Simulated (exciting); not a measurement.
# Ti K-edge absorption of K2TiF6, all-electron BSE

Wanted: the near-edge spectrum and the bound core excitons at the Ti K edge of K2TiF6.

Calculated with exciting sodium; X-ray absorption, core-level Bethe-Salpeter equation, exchange and statically screened direct term, Tamm-Dancoff, all-electron LAPW+lo LDA.

## (1) The starting structure

It takes space group P-3m1 (No. 164, trigonal). The conventional cell has a = 5.715 Å, b = 5.715 Å, c = 4.656 Å, α = 90.00°, β = 90.00°, γ = 120.00°. Nearest to Ti lie 6 F at 1.92 Å. Nearest to K lie 12 F at 2.75 to 3.08 Å. Nearest to F lie 1 Ti at 1.92 Å and 4 K at 2.75 to 3.08 Å. Farther neighbours and most contacts between anions are not listed.

Coordinates:

```xyz
9
Lattice="5.7150 0.0000 0.0000 -2.8575 4.9493 0.0000 0.0000 0.0000 4.6560" Properties=species:S:1:pos:R:3 pbc="T T T"
Ti    0.0000    0.0000    0.0000
K     2.8575    1.6498    1.3968
K     0.0000    3.2996    3.2592
F     2.8575    3.4051    3.5199
F     1.3373    0.7721    3.5199
F     4.3777    0.7721    3.5199
F     1.5202    4.1772    1.1361
F     0.0000    1.5442    1.1361
F    -1.5202    4.1772    1.1361
```

Differences between curves are given as r.m.s. difference over r.m.s. height.

## (2) The self-consistent potential

The species files are the program's own, with muffin-tin radii set in the input.

Contents of input.xml:

```
<input>
  <title>K2TiF6</title>
  <structure speciespath="." autormt="false" epslat="1.0e-5">
    <crystal>
      <basevect>10.7997848003 0.0000000000 0.0000000000</basevect>
      <basevect>-5.3998924001 9.3528879924 0.0000000000</basevect>
      <basevect>0.0000000000 0.0000000000 8.7985648346</basevect>
    </crystal>
    <species speciesfile="Ti.xml" rmt="2.037">
      <atom coord="0.0000000000 0.0000000000 0.0000000000"/>
    </species>
    <species speciesfile="K.xml" rmt="2.241">
      <atom coord="0.6666666667 0.3333333333 0.3000000000"/>
      <atom coord="0.3333333333 0.6666666667 0.7000000000"/>
    </species>
    <species speciesfile="F.xml" rmt="1.477">
      <atom coord="0.8440000000 0.6880000000 0.7560000000"/>
      <atom coord="0.3120000000 0.1560000000 0.7560000000"/>
      <atom coord="0.8440000000 0.1560000000 0.7560000000"/>
      <atom coord="0.6880000000 0.8440000000 0.2440000000"/>
      <atom coord="0.1560000000 0.3120000000 0.2440000000"/>
      <atom coord="0.1560000000 0.8440000000 0.2440000000"/>
    </species>
  </structure>
  <groundstate do="fromscratch" xctype="LDA_PW" ngridk="3 3 4" rgkmax="6.5" gmaxvr="14" nempty="8" swidth="0.001" maxscl="100" epsengy="1e-5"/>
</input>
```

Launch:

```bash
> OMP_NUM_THREADS=1 mpirun -n 4 exciting
```

Log:

```text
EXCITING SODIUM started
********************************************************************************
* Ground-state run starting from atomic densities                              *
********************************************************************************
+ Starting initialization                                                      +
 Lattice vectors (cartesian) :
     10.7997848003      0.0000000000      0.0000000000
     -5.3998924001      9.3528879924      0.0000000000
      0.0000000000      0.0000000000      8.7985648346
 Reciprocal lattice vectors (cartesian) :
      0.5817880100      0.3358954642     -0.0000000000
      0.0000000000      0.6717909284      0.0000000000
      0.0000000000     -0.0000000000      0.7141147932
 Unit cell volume                           :     888.7357978205
 Brillouin zone volume                      :       0.2791045596
 Species :    1 (Ti)
     parameters loaded from                 :    Ti.xml
     name                                   :    titanium
     nuclear charge                         :     -22.00000000
     electronic charge                      :      22.00000000
     atomic mass                            :   87256.20311000
     muffin-tin radius                      :       2.03700000
     # of radial points in muffin-tin       :     350
     atomic positions (lattice) :
       1 :   0.00000000  0.00000000  0.00000000
 Species :    2 (K)
     parameters loaded from                 :    K.xml
     name                                   :    potassium
     nuclear charge                         :     -19.00000000
     electronic charge                      :      19.00000000
     atomic mass                            :   71271.84085000
     muffin-tin radius                      :       2.24100000
     # of radial points in muffin-tin       :     350
     atomic positions (lattice) :
       1 :   0.66666667  0.33333333  0.30000000
       2 :   0.33333333  0.66666667  0.70000000
 Species :    3 (F)
     parameters loaded from                 :    F.xml
     name                                   :    fluorine
     nuclear charge                         :      -9.00000000
     electronic charge                      :       9.00000000
     atomic mass                            :   34631.97043000
     muffin-tin radius                      :       1.47700000
     # of radial points in muffin-tin       :     250
     atomic positions (lattice) :
       1 :   0.84400000  0.68800000  0.75600000
       2 :   0.31200000  0.15600000  0.75600000
       3 :   0.84400000  0.15600000  0.75600000
       4 :   0.68800000  0.84400000  0.24400000
       5 :   0.15600000  0.31200000  0.24400000
       6 :   0.15600000  0.84400000  0.24400000
 Total number of atoms per unit cell        :       9
 Spin treatment                             :    spin-unpolarised
 Number of Bravais lattice symmetries       :      24
 Number of crystal symmetries               :      12
 k-point grid                               :       3    3    4
 Total number of k-points                   :      10
 k-point set is reduced with crystal symmetries
 R^MT_min * |G+k|_max (rgkmax)              :       6.50000000
 Species with R^MT_min                      :       3 (F)
 Maximum |G+k| for APW functions            :       4.40081246
 Maximum |G| for potential and density      :      14.00000000
 G-vector grid sizes                        :      50    50    40
 Total number of G-vectors                  :   41007
 Maximum angular momentum used for
     APW functions                          :       8
     computing H and O matrix elements      :       8
     potential and density                  :       8
     inner part of muffin-tin               :       2
 Total nuclear charge                       :    -114.00000000
 Total electronic charge                    :     114.00000000
 Total core charge                          :      42.00000000
 Total valence charge                       :      72.00000000
 Number of empty states                     :       8
 Total number of valence states             :      45
 Maximum Hamiltonian size                   :    1346
 Maximum number of plane-waves              :    1287
 Total number of local-orbitals             :      59
 Exchange-correlation type                  :       3
     Perdew-Wang, Phys. Rev. B 45, 13244 (1992)
 Smearing scheme                            :    Gaussian
 Smearing width                             :       0.00100000
 Using multisecant Broyden potential mixing
+ Ending initialization                                                        +
********************************************************************************
* Groundstate module started                                                   *
********************************************************************************
 Output level for this task is set to normal
+ Self-consistent loop started                                                 +
 Density and potential initialised from atomic data
+ SCF iteration number :    1                                                  +
 Total energy                               :     -2651.35698255
 _______________________________________________________________
 Fermi energy                               :         0.02709464
 Kinetic energy                             :      2665.63312191
 Coulomb energy                             :     -5152.99836895
 Exchange energy                            :      -155.20603594
 Correlation energy                         :        -8.78569956
 DOS at Fermi energy (states/Ha/cell)       :         0.00000000
 Electron charges :
     core                                   :        42.00000000
     core leakage                           :         0.00000131
     valence                                :        72.00000000
     interstitial                           :        11.69235444
     charge in muffin-tin spheres :
                  atom     1    Ti          :        18.69733586
                  atom     2     K          :        17.30363409
                  atom     3     K          :        17.30363409
                  atom     4     F          :         8.16717359
                  atom     5     F          :         8.16717359
                  atom     6     F          :         8.16717359
                  atom     7     F          :         8.16717359
                  atom     8     F          :         8.16717359
                  atom     9     F          :         8.16717359
     total charge in muffin-tins            :       102.30764556
     total charge                           :       114.00000000
 Estimated fundamental gap                  :         0.31141429
        valence-band maximum at    5      0.3333  0.0000  0.2500
     conduction-band minimum at    1      0.0000  0.0000  0.0000
[... further iterations ...]
| Convergence targets achieved. Performing final SCF iteration                 +
 Total energy                               :     -2649.92389666
 _______________________________________________________________
 Fermi energy                               :         0.03888326
 Kinetic energy                             :      2662.41679297
 Coulomb energy                             :     -5149.29261339
 Exchange energy                            :      -154.29867848
 Correlation energy                         :        -8.74939776
 DOS at Fermi energy (states/Ha/cell)       :         0.00000000
 Electron charges :
     core                                   :        42.00000000
     core leakage                           :         0.00000130
     valence                                :        72.00000000
     interstitial                           :        12.65126317
     charge in muffin-tin spheres :
                  atom     1    Ti          :        19.45955028
                  atom     2     K          :        17.35999740
                  atom     3     K          :        17.35999740
                  atom     4     F          :         7.86153196
                  atom     5     F          :         7.86153196
                  atom     6     F          :         7.86153196
                  atom     7     F          :         7.86153196
                  atom     8     F          :         7.86153196
                  atom     9     F          :         7.86153196
     total charge in muffin-tins            :       101.34873683
     total charge                           :       114.00000000
 Estimated fundamental gap                  :         0.16479518
        valence-band maximum at    5      0.3333  0.0000  0.2500
     conduction-band minimum at    9      0.3333  0.0000  0.5000
+ Self-consistent loop stopped                                                 +
 STATE.OUT is written
********************************************************************************
* Groundstate module stopped                                                   *
********************************************************************************
 Total time spent (seconds)                 :       178.53
- CAUTION! Warnings have been written in file WARNING.OUT !                    -
| EXCITING SODIUM stopped                                                      =
```

Wall time 3 min (4 MPI ranks of Intel Xeon at 2.70GHz, shared host).

The warnings file holds hints only, no warning.

The mesh shows a gap of 4.48 eV. Core levels (Dirac, from the valence top):

| atom | level | energy (eV) |
| --- | --- | --- |
| Ti | 1s1/2 | -4848.1 |
| Ti | 2s1/2 | -529.0 |
| Ti | 2p1/2 | -441.2 |
| Ti | 2p3/2 | -435.5 |
| K | 1s1/2 | -3501.0 |
| K | 2s1/2 | -342.1 |
| K | 2p1/2 | -271.7 |
| K | 2p3/2 | -268.9 |
| F | 1s1/2 | -647.0 |

## (3) A richer basis for the empty states

Each species file gets more local orbitals, built from u and its energy derivative at 0.15 Ha and u at 0.9 Ha.

input.xml is that of step 2.

Contents of SPECIES.xml, added lines:

```
<lo l="L">  <!-- L = 0, 1, 2 -->
  <wf matchingOrder="0" trialEnergy="0.1500" searchE="false"/>
  <wf matchingOrder="1" trialEnergy="0.1500" searchE="false"/>
  <wf matchingOrder="0" trialEnergy="0.9000" searchE="false"/>
</lo>
```

Launch:

```bash
> OMP_NUM_THREADS=1 mpirun -n 4 exciting
```

Log:

```text
EXCITING SODIUM started
********************************************************************************
* Ground-state run starting from atomic densities                              *
********************************************************************************
+ Starting initialization                                                      +
[... lattice and species ...]
 Spin treatment                             :    spin-unpolarised
 Number of Bravais lattice symmetries       :      24
[...]
+ Self-consistent loop stopped                                                 +
 STATE.OUT is written
********************************************************************************
* Groundstate module stopped                                                   *
********************************************************************************
 Total time spent (seconds)                 :       188.23
- CAUTION! Warnings have been written in file WARNING.OUT !                    -
| EXCITING SODIUM stopped                                                      =
[key lines of the parts left out:]
Total energy                               :     -2649.93008770
Fermi energy                               :         0.04002523
```

Wall time 3.1 min (4 MPI ranks).

Against the first ground state the total energy moves by -19 meV an atom and the gap by 0.01 eV.

[end of part 1 of 3]

[Banner, clock and machine lines of the logs are left out without a mark of their own.]

[Logs are printed without paths, hosts, clocks, repeated set-up lines and the standing remarks that a program may print on its own settings, such as how far it seeks lower states.]

[Hosts, paths, dates, database ids (printed as entryN), source tags and the programs' standing remarks are cut or masked in the printed files.]
